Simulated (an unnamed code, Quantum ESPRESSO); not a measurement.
# Charging Ir(111), 5 layers, part 2 of 6

How does the Fermi level of Ir(111), 5 layers move as charge is added against a counter-electrode?

Quantum ESPRESSO 7.5; plane-wave DFT, LDA, GBRV ultrasoft pseudopotentials; geometry by the unnamed code with PAW datasets.

So far. Step 2 (Geometry from the unnamed code):  Held were the atoms numbered 1, 2 and 3; the forces quoted are those on the free ones.

## Step 3: SCF with pw.x: charge -0.0192 e

ESM with bc3 puts vacuum below and a metal electrode at the cell's upper end, z = c/2, which holds the counter charge and sets the zero of potential. tot_charge counts missing electrons, so a negative value adds electrons. The energies and forces that the log prints for charged cells are not used here.

Level of this step: plane-wave DFT, LDA, GBRV ultrasoft pseudopotentials (Quantum ESPRESSO 7.5).

Input file q0.in:

```
&control
  prefix = 'q0'
  outdir = './out'
  pseudo_dir = './pseudo'
  calculation = 'scf'
  tprnfor = .true.
/
&system
  ibrav = 0
  nat = 5
  ntyp = 1
  ecutwfc = 40
  ecutrho = 200
  occupations = 'smearing'
  smearing = 'mv'
  degauss = 0.02
  assume_isolated = 'esm'
  esm_bc = 'bc3'
  tot_charge = -0.0192
/
&electrons
  conv_thr = 1e-08
  mixing_beta = 0.4
  electron_maxstep = 120
  mixing_mode = 'local-TF'
/
ATOMIC_SPECIES
  Ir  192.2170  ir_lda_v1.2.uspp.F.UPF
CELL_PARAMETERS angstrom
  2.71529003979442 0.00000000000000 0.00000000000000
  1.35764501989721 2.35151015310483 0.00000000000000
  0.00000000000000 0.00000000000000 23.86810013480000
ATOMIC_POSITIONS crystal
  Ir  0.666666666667 0.666666666667 -0.123053817700
  Ir  0.000000000000 0.000000000000 -0.030167286200
  Ir  0.333333333333 0.333333333333 0.062719245200
  Ir  0.666666666667 0.666666666667 0.156571309761
  Ir  0.000000000000 0.000000000000 0.248744592544
K_POINTS automatic
  12 12 1 0 0 0
```

Command:

```sh
OMP_NUM_THREADS=1 mpirun -n 4 pw.x -nk 4 -in q0.in > q0.out
```

Output:

```text
Program PWSCF v.7.5 starts
[citation notice left out]

     Parallel version (MPI & OpenMP), running on       4 processor cores
     Number of MPI processes:                 4
     Threads/MPI process:                     1

     MPI processes distributed on     1 nodes
[...]
Current dimensions of program PWSCF are:
     Max number of different atomic species (ntypx) = 10
     Max number of k-points (npk) =  40000
     Max angular momentum in pseudopotentials (lmaxx) =  4
     Message from routine setup:
     using ibrav=0 with symmetry is DISCOURAGED, use correct ibrav instead

     K-points division:     npool     =       4
     Subspace diagonalization in iterative solution of the eigenvalue problem:
     a serial algorithm will be used

     G-vector sticks info
     --------------------
     sticks:   dense  smooth     PW     G-vecs:    dense   smooth      PW
     Sum         367     295     91                49181    35227    6579

     Using Slab Decomposition

     bravais-lattice index     =            0
     lattice parameter (alat)  =       5.1312  a.u.
     unit-cell volume          =    1028.4366 (a.u.)^3
     number of atoms/cell      =            5
     number of atomic types    =            1
     number of electrons       =        75.02
     number of Kohn-Sham states=           45
     kinetic-energy cutoff     =      40.0000  Ry
     charge density cutoff     =     200.0000  Ry
     scf convergence threshold =      1.0E-08
     mixing beta               =       0.4000
     number of iterations used =            8  local-TF  mixing
     Exchange-correlation= SLA  PZ   NOGX NOGC
                           (   1   1   0   0   0   0   0)

     Effective Screening Medium Method
     =================================
     Boundary Conditions: Vacuum-Slab-Metal
     total charge in unit cell        =  -0.0192
     grid points for fit at edges     =        4

     celldm(1)=   5.131155  celldm(2)=   0.000000  celldm(3)=   0.000000
     celldm(4)=   0.000000  celldm(5)=   0.000000  celldm(6)=   0.000000

     crystal axes: (cart. coord. in units of alat)
               a(1) = (   1.000000   0.000000   0.000000 )
               a(2) = (   0.500000   0.866025   0.000000 )
               a(3) = (   0.000000   0.000000   8.790258 )

     reciprocal axes: (cart. coord. in units 2 pi/alat)
               b(1) = (  1.000000 -0.577350  0.000000 )
               b(2) = (  0.000000  1.154701  0.000000 )
               b(3) = (  0.000000  0.000000  0.113762 )

     PseudoPot. # 1 for Ir read from file:
     ./pseudo/ir_lda_v1.2.uspp.F.UPF
     Pseudo is Ultrasoft + core correction, Zval = 15.0
     Generated by new atomic code, or converted to UPF format
     Using radial grid of  983 points,  7 beta functions with:
                l(1) =   0
                l(2) =   0
                l(3) =   1
                l(4) =   1
                l(5) =   1
                l(6) =   2
                l(7) =   2
     Q(r) pseudized with  8 coefficients,  rinner =    1.400   1.400   1.400
                                                       1.400   1.400

     atomic species   valence    mass     pseudopotential
     Ir               15.00   192.21700     Ir( 1.00)

      6 Sym. Ops. (no inversion) found

   Cartesian axes

     site n.     atom                  positions (alat units)
         1        Ir     tau(   1) = (   1.0000000   0.5773503  -1.0816748  )
         2        Ir     tau(   2) = (   0.0000000   0.0000000  -0.2651782  )
         3        Ir     tau(   3) = (   0.5000000   0.2886751   0.5513184  )
         4        Ir     tau(   4) = (   1.0000000   0.5773503   1.3763022  )
         5        Ir     tau(   5) = (   0.0000000   0.0000000   2.1865292  )

     number of k points=    19  Marzari-Vanderbilt smearing, width (Ry)=  0.0200
                       cart. coord. in units 2pi/alat
        k(    1) = (   0.0000000   0.0000000   0.0000000), wk =   0.0138889
        k(    2) = (   0.0000000   0.0962250   0.0000000), wk =   0.0833333
        k(    3) = (   0.0000000   0.1924501   0.0000000), wk =   0.0833333
        k(    4) = (   0.0000000   0.2886751   0.0000000), wk =   0.0833333
        k(    5) = (   0.0000000   0.3849002   0.0000000), wk =   0.0833333
        k(    6) = (   0.0000000   0.4811252   0.0000000), wk =   0.0833333
        k(    7) = (   0.0000000  -0.5773503   0.0000000), wk =   0.0416667
        k(    8) = (   0.0833333   0.1443376   0.0000000), wk =   0.0833333
        k(    9) = (   0.0833333   0.2405626   0.0000000), wk =   0.1666667
        k(   10) = (   0.0833333   0.3367877   0.0000000), wk =   0.1666667
[...]
k(   19) = (   0.3333333  -0.5773503   0.0000000), wk =   0.0277778

     Dense  grid:    49181 G-vectors     FFT dimensions: (  24,  24, 216)

     Smooth grid:    35227 G-vectors     FFT dimensions: (  24,  24, 192)

     Initial potential from superposition of free atoms

     starting charge      72.4999, renormalised to      75.0192

     negative rho (up, down):  1.862E+00 0.000E+00
     Starting wfcs are   60 randomized atomic wfcs

     Self-consistent Calculation

     iteration #  1     ecut=    40.00 Ry     beta= 0.40
     Davidson diagonalization with overlap
     ethr =  1.00E-02,  avg # of iterations =  1.8

     negative rho (up, down):  1.696E+00 0.000E+00

     total energy              =    -909.38884933 Ry
     estimated scf accuracy    <      18.84117501 Ry

     iteration #  2     ecut=    40.00 Ry     beta= 0.40
[...]
negative rho (up, down):  1.636E+00 0.000E+00

[...]
total energy              =    -909.39012264 Ry
     estimated scf accuracy    <       6.56360907 Ry

     iteration #  3     ecut=    40.00 Ry     beta= 0.40
[...]
negative rho (up, down):  1.511E+00 0.000E+00

[...]
total energy              =    -908.74640414 Ry
     estimated scf accuracy    <       2.37684055 Ry

     iteration #  4     ecut=    40.00 Ry     beta= 0.40
[...]
negative rho (up, down):  1.533E+00 0.000E+00

[...]
total energy              =    -908.89790353 Ry
     estimated scf accuracy    <       0.76322104 Ry

     iteration #  5     ecut=    40.00 Ry     beta= 0.40
[...]
estimated scf accuracy    <      10.17233748 Ry

     iteration # 10     ecut=    40.00 Ry     beta= 0.40
[...]
negative rho (up, down):  1.618E+00 0.000E+00

[...]
total energy              =    -909.30703203 Ry
     estimated scf accuracy    <       8.86851183 Ry

     iteration # 11     ecut=    40.00 Ry     beta= 0.40
[...]
negative rho (up, down):  1.628E+00 0.000E+00

[...]
total energy              =    -909.33672830 Ry
     estimated scf accuracy    <       4.80433545 Ry

     iteration # 12     ecut=    40.00 Ry     beta= 0.40
[...]
negative rho (up, down):  1.628E+00 0.000E+00

[...]
total energy              =    -909.33441454 Ry
     estimated scf accuracy    <       3.71767282 Ry

[... 28 further iterations ...]
     iteration # 41     ecut=    40.00 Ry     beta= 0.40
[...]
negative rho (up, down):  1.569E+00 0.000E+00

[...]
total energy              =    -909.25545138 Ry
     estimated scf accuracy    <       0.00002196 Ry

     iteration # 42     ecut=    40.00 Ry     beta= 0.40
[...]
negative rho (up, down):  1.569E+00 0.000E+00

[...]
total energy              =    -909.25398512 Ry
     estimated scf accuracy    <       0.00000257 Ry

     iteration # 43     ecut=    40.00 Ry     beta= 0.40
[...]
negative rho (up, down):  1.569E+00 0.000E+00

[...]
total energy              =    -909.25370709 Ry
     estimated scf accuracy    <       0.00001821 Ry

     iteration # 44     ecut=    40.00 Ry     beta= 0.40
[...]
negative rho (up, down):  1.569E+00 0.000E+00

[...]
total energy              =    -909.25378239 Ry
     estimated scf accuracy    <       0.00000037 Ry

     iteration # 45     ecut=    40.00 Ry     beta= 0.40
[...]
negative rho (up, down):  1.569E+00 0.000E+00

[...]
total energy              =    -909.25416222 Ry
     estimated scf accuracy    <       0.00000064 Ry

     iteration # 46     ecut=    40.00 Ry     beta= 0.40
[...]
negative rho (up, down):  1.569E+00 0.000E+00

[...]
total energy              =    -909.25417244 Ry
     estimated scf accuracy    <       0.00000033 Ry

     iteration # 47     ecut=    40.00 Ry     beta= 0.40
[...]
negative rho (up, down):  1.569E+00 0.000E+00

[...]
total energy              =    -909.25399191 Ry
     estimated scf accuracy    <       0.00000016 Ry

     iteration # 48     ecut=    40.00 Ry     beta= 0.40
[...]
negative rho (up, down):  1.569E+00 0.000E+00

[...]
total energy              =    -909.25384932 Ry
     estimated scf accuracy    <       0.00000002 Ry

     iteration # 49     ecut=    40.00 Ry     beta= 0.40
[...]
negative rho (up, down):  1.569E+00 0.000E+00

[...]
total energy              =    -909.25387566 Ry
     estimated scf accuracy    <       0.00000001 Ry

     iteration # 50     ecut=    40.00 Ry     beta= 0.40
[...]
negative rho (up, down):  1.569E+00 0.000E+00

[...]
End of self-consistent calculation

          k = 0.0000 0.0000 0.0000 (  4363 PWs)   bands (ev):

   -53.4986 -53.2706 -52.9832 -52.8996 -52.8996 -52.8814 -52.8814 -52.7939
   -52.7939 -52.5372 -52.5127 -52.4181 -52.4181 -52.3950 -52.3950 -14.1036
   -13.0766 -11.8749 -11.2995 -11.2302  -7.6361  -7.5196  -7.3198  -7.3198
    -7.1402  -7.1402  -7.0866  -7.0681  -7.0681  -6.5356  -6.5356  -6.4640
    -6.4640  -6.1402  -4.6768  -4.6768  -4.5528  -4.5528  -4.0396  -3.9839
    -3.9839  -3.4142  -3.1773  -3.1773  -2.6991

          k = 0.0000 0.0962 0.0000 (  4367 PWs)   bands (ev):

   -53.4853 -53.2665 -53.0019 -52.9389 -52.9111 -52.9069 -52.8916 -52.8346
   -52.8024 -52.5338 -52.5102 -52.4574 -52.4346 -52.4278 -52.4047 -13.8335
   -12.8140 -11.6082 -11.0385 -10.9588  -7.8879  -7.7583  -7.5145  -7.2136
    -7.2015  -7.1122  -7.0437  -6.9857  -6.8493  -6.6532  -6.5523  -6.3645
    -6.3593  -6.2538  -5.0140  -4.9354  -4.6859  -4.5731  -4.4776  -4.2756
    -3.9664  -3.5019  -3.1667  -2.6777  -2.3066

          k = 0.0000 0.1925 0.0000 (  4347 PWs)   bands (ev):

   -53.4490 -53.2605 -53.0882 -53.0455 -52.9444 -52.9423 -52.9323 -52.9194
   -52.8256 -52.5679 -52.5446 -52.5226 -52.5001 -52.4540 -52.4310 -13.0853
   -12.1131 -10.9307 -10.3797 -10.2544  -8.5177  -8.1144  -7.9920  -7.8054
    -7.3939  -7.0924  -6.8258  -6.8056  -6.6991  -6.4688  -6.4212  -6.2302
    -5.9892  -5.7218  -5.6507  -5.3420  -5.0778  -4.9647  -4.4893  -4.0991
    -3.9390  -3.1516  -2.7239  -2.6265  -1.1155

          k = 0.0000 0.2887 0.0000 (  4389 PWs)   bands (ev):

   -53.4063 -53.2833 -53.2159 -53.1918 -53.0484 -52.9844 -52.9615 -52.9570
   -52.8576 -52.7060 -52.6845 -52.5169 -52.4927 -52.4897 -52.4668 -12.0880
   -11.2986 -10.4073  -9.9009  -9.5798  -9.1909  -8.6148  -8.2197  -8.0697
    -7.4865  -7.0787  -6.9899  -6.7049  -6.6121  -6.3180  -6.2645  -5.9430
    -5.6066  -5.3213  -5.2688  -4.7869  -4.7728  -4.4995  -4.1870  -3.8271
    -3.6587  -3.1449  -2.5711  -1.9176  -0.0413

          k = 0.0000 0.3849 0.0000 (  4403 PWs)   bands (ev):

   -53.4275 -53.3785 -53.3382 -53.2552 -53.1110 -53.0258 -52.9944 -52.9932
   -52.8899 -52.8324 -52.8144 -52.5251 -52.5110 -52.5024 -52.4849 -11.3467
   -10.8490 -10.5014 -10.0668  -9.7914  -9.5746  -9.1284  -8.2259  -7.6763
    -7.2285  -7.1415  -6.8971  -6.8253  -6.0941  -6.0446  -5.5928  -5.4416
    -5.0061  -4.2530  -4.2097  -4.1080  -3.8595  -3.5543  -3.3512  -3.2799
    -3.1267  -3.0114  -2.5037  -1.1654   0.8521

          k = 0.0000 0.4811 0.0000 (  4425 PWs)   bands (ev):

   -53.5170 -53.4600 -53.4394 -53.2214 -53.1476 -53.0558 -53.0300 -53.0216
   -52.9136 -52.9112 -52.8936 -52.5510 -52.5283 -52.5071 -52.4794 -11.1812
   -10.9385 -10.5830 -10.3828 -10.0607  -9.7858  -9.4892  -8.3761  -7.6958
    -7.4284  -7.0264  -6.7366  -6.3236  -6.1747  -5.2393  -4.9116  -4.4214
    -3.8238  -3.6688  -3.0406  -2.9707  -2.8937  -2.7393  -2.4953  -2.3405
    -2.3002  -2.2375  -2.2077  -0.4478   1.6390

[...]
the Fermi energy is    -3.5431 ev

!    total energy              =    -909.25391357 Ry
     estimated scf accuracy    <          9.3E-09 Ry
     smearing contrib. (-TS)   =       0.00169895 Ry
     internal energy E=F+TS    =    -909.25561252 Ry

     The total energy is F=E-TS. E is the sum of the following terms:
     one-electron contribution = -100855.28629756 Ry
     hartree contribution      =   50421.23194543 Ry
     xc contribution           =    -251.03767360 Ry
     ewald contribution        =   49775.83641321 Ry

     convergence has been achieved in  50 iterations

     negative rho (up, down):  1.569E+00 0.000E+00

     Forces acting on atoms (cartesian axes, Ry/au):

     atom    1 type  1   force =     0.00000000    0.00000000    0.03214542
     atom    2 type  1   force =     0.00000000    0.00000000   -0.01152776
     atom    3 type  1   force =     0.00000000    0.00000000    0.00508184
     atom    4 type  1   force =     0.00000000    0.00000000    0.00143320
     atom    5 type  1   force =     0.00000000    0.00000000   -0.02700290

     Total force =     0.043855     Total SCF correction =     0.001242

[...]
=------------------------------------------------------------------------------=
   JOB DONE.
=------------------------------------------------------------------------------=
[...]
```

Read from the output:

| Item | Value |
| --- | --- |
| Fermi energy | -3.543 eV |
| vacuum line at the lower end of the cell, over the Fermi level | 5.880 eV |
| slope of the potential above | -0.5464 eV/Å |
| vacuum line at the upper end of the cell, over the Fermi level | 3.541 eV |

The potential energy, planar mean oscillates, so the rows of the table below give means over windows of 2.27 Å about each position, cut where the curve ends. Its maxima inside the range that stand out by 2 % of the span (Å: eV): -1.9: -1.28, 0.4: -1.57, 2.6: -1.31, 4.9: -1.42, 8.2: 5.36. Its minima: -3.0: -26.3, -0.8: -26.7, 1.6: -26.6, 3.8: -26.8, 6.0: -26.4.

Electrostatic potential energy of an electron; zero at the Fermi level. The potential energy, planar mean by z; means over each step:

| z (Å) | potential energy, planar mean (eV) |
| --- | --- |
| -10.79 | 5.88 |
| -8.53 | 5.88 |
| -6.26 | 5.85 |
| -3.99 | -5.03 |
| -1.72 | -13.9 |
| 0.55 | -14.1 |
| 2.82 | -13.8 |
| 5.09 | -14.0 |
| 7.36 | 0.0321 |
| 9.63 | 4.78 |

The run needed 50 iterations to bring the estimated error under 1e-08 Ry.

Inside the slab this potential holds the local part of the pseudopotentials, which can be repulsive at the nuclei; only its value in the vacuum has a meaning of its own.

Gauss's law asks for a slope of 180.95 q/A = -0.544 eV/Å in the gap; the run gives -0.546.

## Step 4: Self-consistent run: charge -0.0096 e

The charge is stepped; where the run before has converged, its density is the start.

q1.in is the input of step 3 with these lines changed:

```diff
@@ -1,3 +1,3 @@
 &control
-  prefix = 'q0'
+  prefix = 'q1'
   outdir = './out'
@@ -18,3 +18,3 @@
   esm_bc = 'bc3'
-  tot_charge = -0.0192
+  tot_charge = -0.0096
 /
@@ -25,2 +25,3 @@
   mixing_mode = 'local-TF'
+  startingpot = 'file'
 /
```

Command:

```sh
cp -r out/q0.save out/q1.save
OMP_NUM_THREADS=1 mpirun -n 4 pw.x -nk 4 -in q1.in > q1.out
```

Output:

```text
[banner, memory and clock lines left out]
Program PWSCF v.7.5 starts
[...]
Message from routine setup:
[...]
number of electrons       =        75.01
     number of Kohn-Sham states=           45
     kinetic-energy cutoff     =      40.0000  Ry
     charge density cutoff     =     200.0000  Ry
[...]
number of k points=    19  Marzari-Vanderbilt smearing, width (Ry)=  0.0200
[...]
Dense  grid:    49181 G-vectors     FFT dimensions: (  24,  24, 216)
[...]
The initial density is read from file :
[...]
negative rho (up, down):  1.569E+00 0.000E+00
     Starting wfcs are   60 randomized atomic wfcs
[...]
negative rho (up, down):  1.570E+00 0.000E+00
[...]
estimated scf accuracy    <       6.52040875 Ry
[...]
negative rho (up, down):  1.570E+00 0.000E+00
[...]
estimated scf accuracy    <       0.60555566 Ry
[...]
negative rho (up, down):  1.570E+00 0.000E+00
[...]
estimated scf accuracy    <       0.01065447 Ry
[...]
negative rho (up, down):  1.569E+00 0.000E+00
[...]
estimated scf accuracy    <       0.00495031 Ry
[...]
negative rho (up, down):  1.568E+00 0.000E+00
[...]
estimated scf accuracy    <       0.00986022 Ry
[...]
negative rho (up, down):  1.568E+00 0.000E+00
[...]
estimated scf accuracy    <       0.01455973 Ry
[...]
negative rho (up, down):  1.568E+00 0.000E+00
[...]
estimated scf accuracy    <       0.01009678 Ry
[...]
negative rho (up, down):  1.568E+00 0.000E+00
[...]
estimated scf accuracy    <       0.00015225 Ry
[...]
negative rho (up, down):  1.568E+00 0.000E+00
[...]
estimated scf accuracy    <       0.00094610 Ry
[...]
negative rho (up, down):  1.569E+00 0.000E+00
[...]
estimated scf accuracy    <       0.00022191 Ry
[...]
negative rho (up, down):  1.569E+00 0.000E+00
[...]
estimated scf accuracy    <       0.00168414 Ry
[...]
negative rho (up, down):  1.569E+00 0.000E+00
[...]
estimated scf accuracy    <       0.00066492 Ry
[...]
negative rho (up, down):  1.569E+00 0.000E+00
[...]
estimated scf accuracy    <       0.00009014 Ry
[...]
negative rho (up, down):  1.569E+00 0.000E+00
[...]
estimated scf accuracy    <       0.00006953 Ry
[...]
negative rho (up, down):  1.569E+00 0.000E+00
[...]
estimated scf accuracy    <       0.00002449 Ry
[...]
negative rho (up, down):  1.569E+00 0.000E+00
[...]
estimated scf accuracy    <       0.00000356 Ry
[...]
negative rho (up, down):  1.569E+00 0.000E+00
[...]
estimated scf accuracy    <       0.00000310 Ry
[...]
negative rho (up, down):  1.569E+00 0.000E+00
[...]
estimated scf accuracy    <       0.00000665 Ry
[...]
negative rho (up, down):  1.569E+00 0.000E+00
[...]
estimated scf accuracy    <       0.00000110 Ry
[...]
negative rho (up, down):  1.569E+00 0.000E+00
[...]
estimated scf accuracy    <       0.00000019 Ry
[...]
negative rho (up, down):  1.569E+00 0.000E+00
[...]
estimated scf accuracy    <       0.00000051 Ry
[...]
negative rho (up, down):  1.569E+00 0.000E+00
[...]
estimated scf accuracy    <       0.00000003 Ry
[...]
negative rho (up, down):  1.569E+00 0.000E+00
[...]
estimated scf accuracy    <       0.00000003 Ry
[...]
negative rho (up, down):  1.569E+00 0.000E+00
[...]
estimated scf accuracy    <       0.00000002 Ry
[...]
negative rho (up, down):  1.569E+00 0.000E+00
[...]
the Fermi energy is    -4.7121 ev
!    total energy              =    -909.25091761 Ry
     estimated scf accuracy    <          2.2E-09 Ry
     smearing contrib. (-TS)   =       0.00170930 Ry
     internal energy E=F+TS    =    -909.25262690 Ry
[...]
one-electron contribution = -100848.86726638 Ry
     hartree contribution      =   50414.81129636 Ry
     xc contribution           =    -251.03307010 Ry
     ewald contribution        =   49775.83641321 Ry
     convergence has been achieved in  25 iterations
     negative rho (up, down):  1.569E+00 0.000E+00
[...]
Total force =     0.044130     Total SCF correction =     0.000321
[...]
```

Numbers from this step:

| Item | Value |
| --- | --- |
| Fermi energy | -4.712 eV |
| vacuum line at the lower end of the cell, over the Fermi level | 5.888 eV |
| slope of the potential above | -0.2731 eV/Å |
| vacuum line at the upper end of the cell, over the Fermi level | 4.711 eV |

The electrode's potential over the Fermi level goes from 3.541 to 4.711 eV, the far face's from 5.880 to 5.888 eV.

(Continued in part 3 of 6.)

[Logs are printed without paths, hosts, clocks, repeated set-up lines and the standing remarks that a program may print on its own settings, such as how far it seeks lower states.]

[Hosts, paths, dates, database ids (printed as entryN), source tags and the programs' standing remarks are cut or masked in the printed files.]

[Maps of the electrostatic potential energy from the unnamed code leave out the sawtooth potential of an applied field or a dipole correction, so their vacuum need not be flat; planar profiles and work functions include it.]
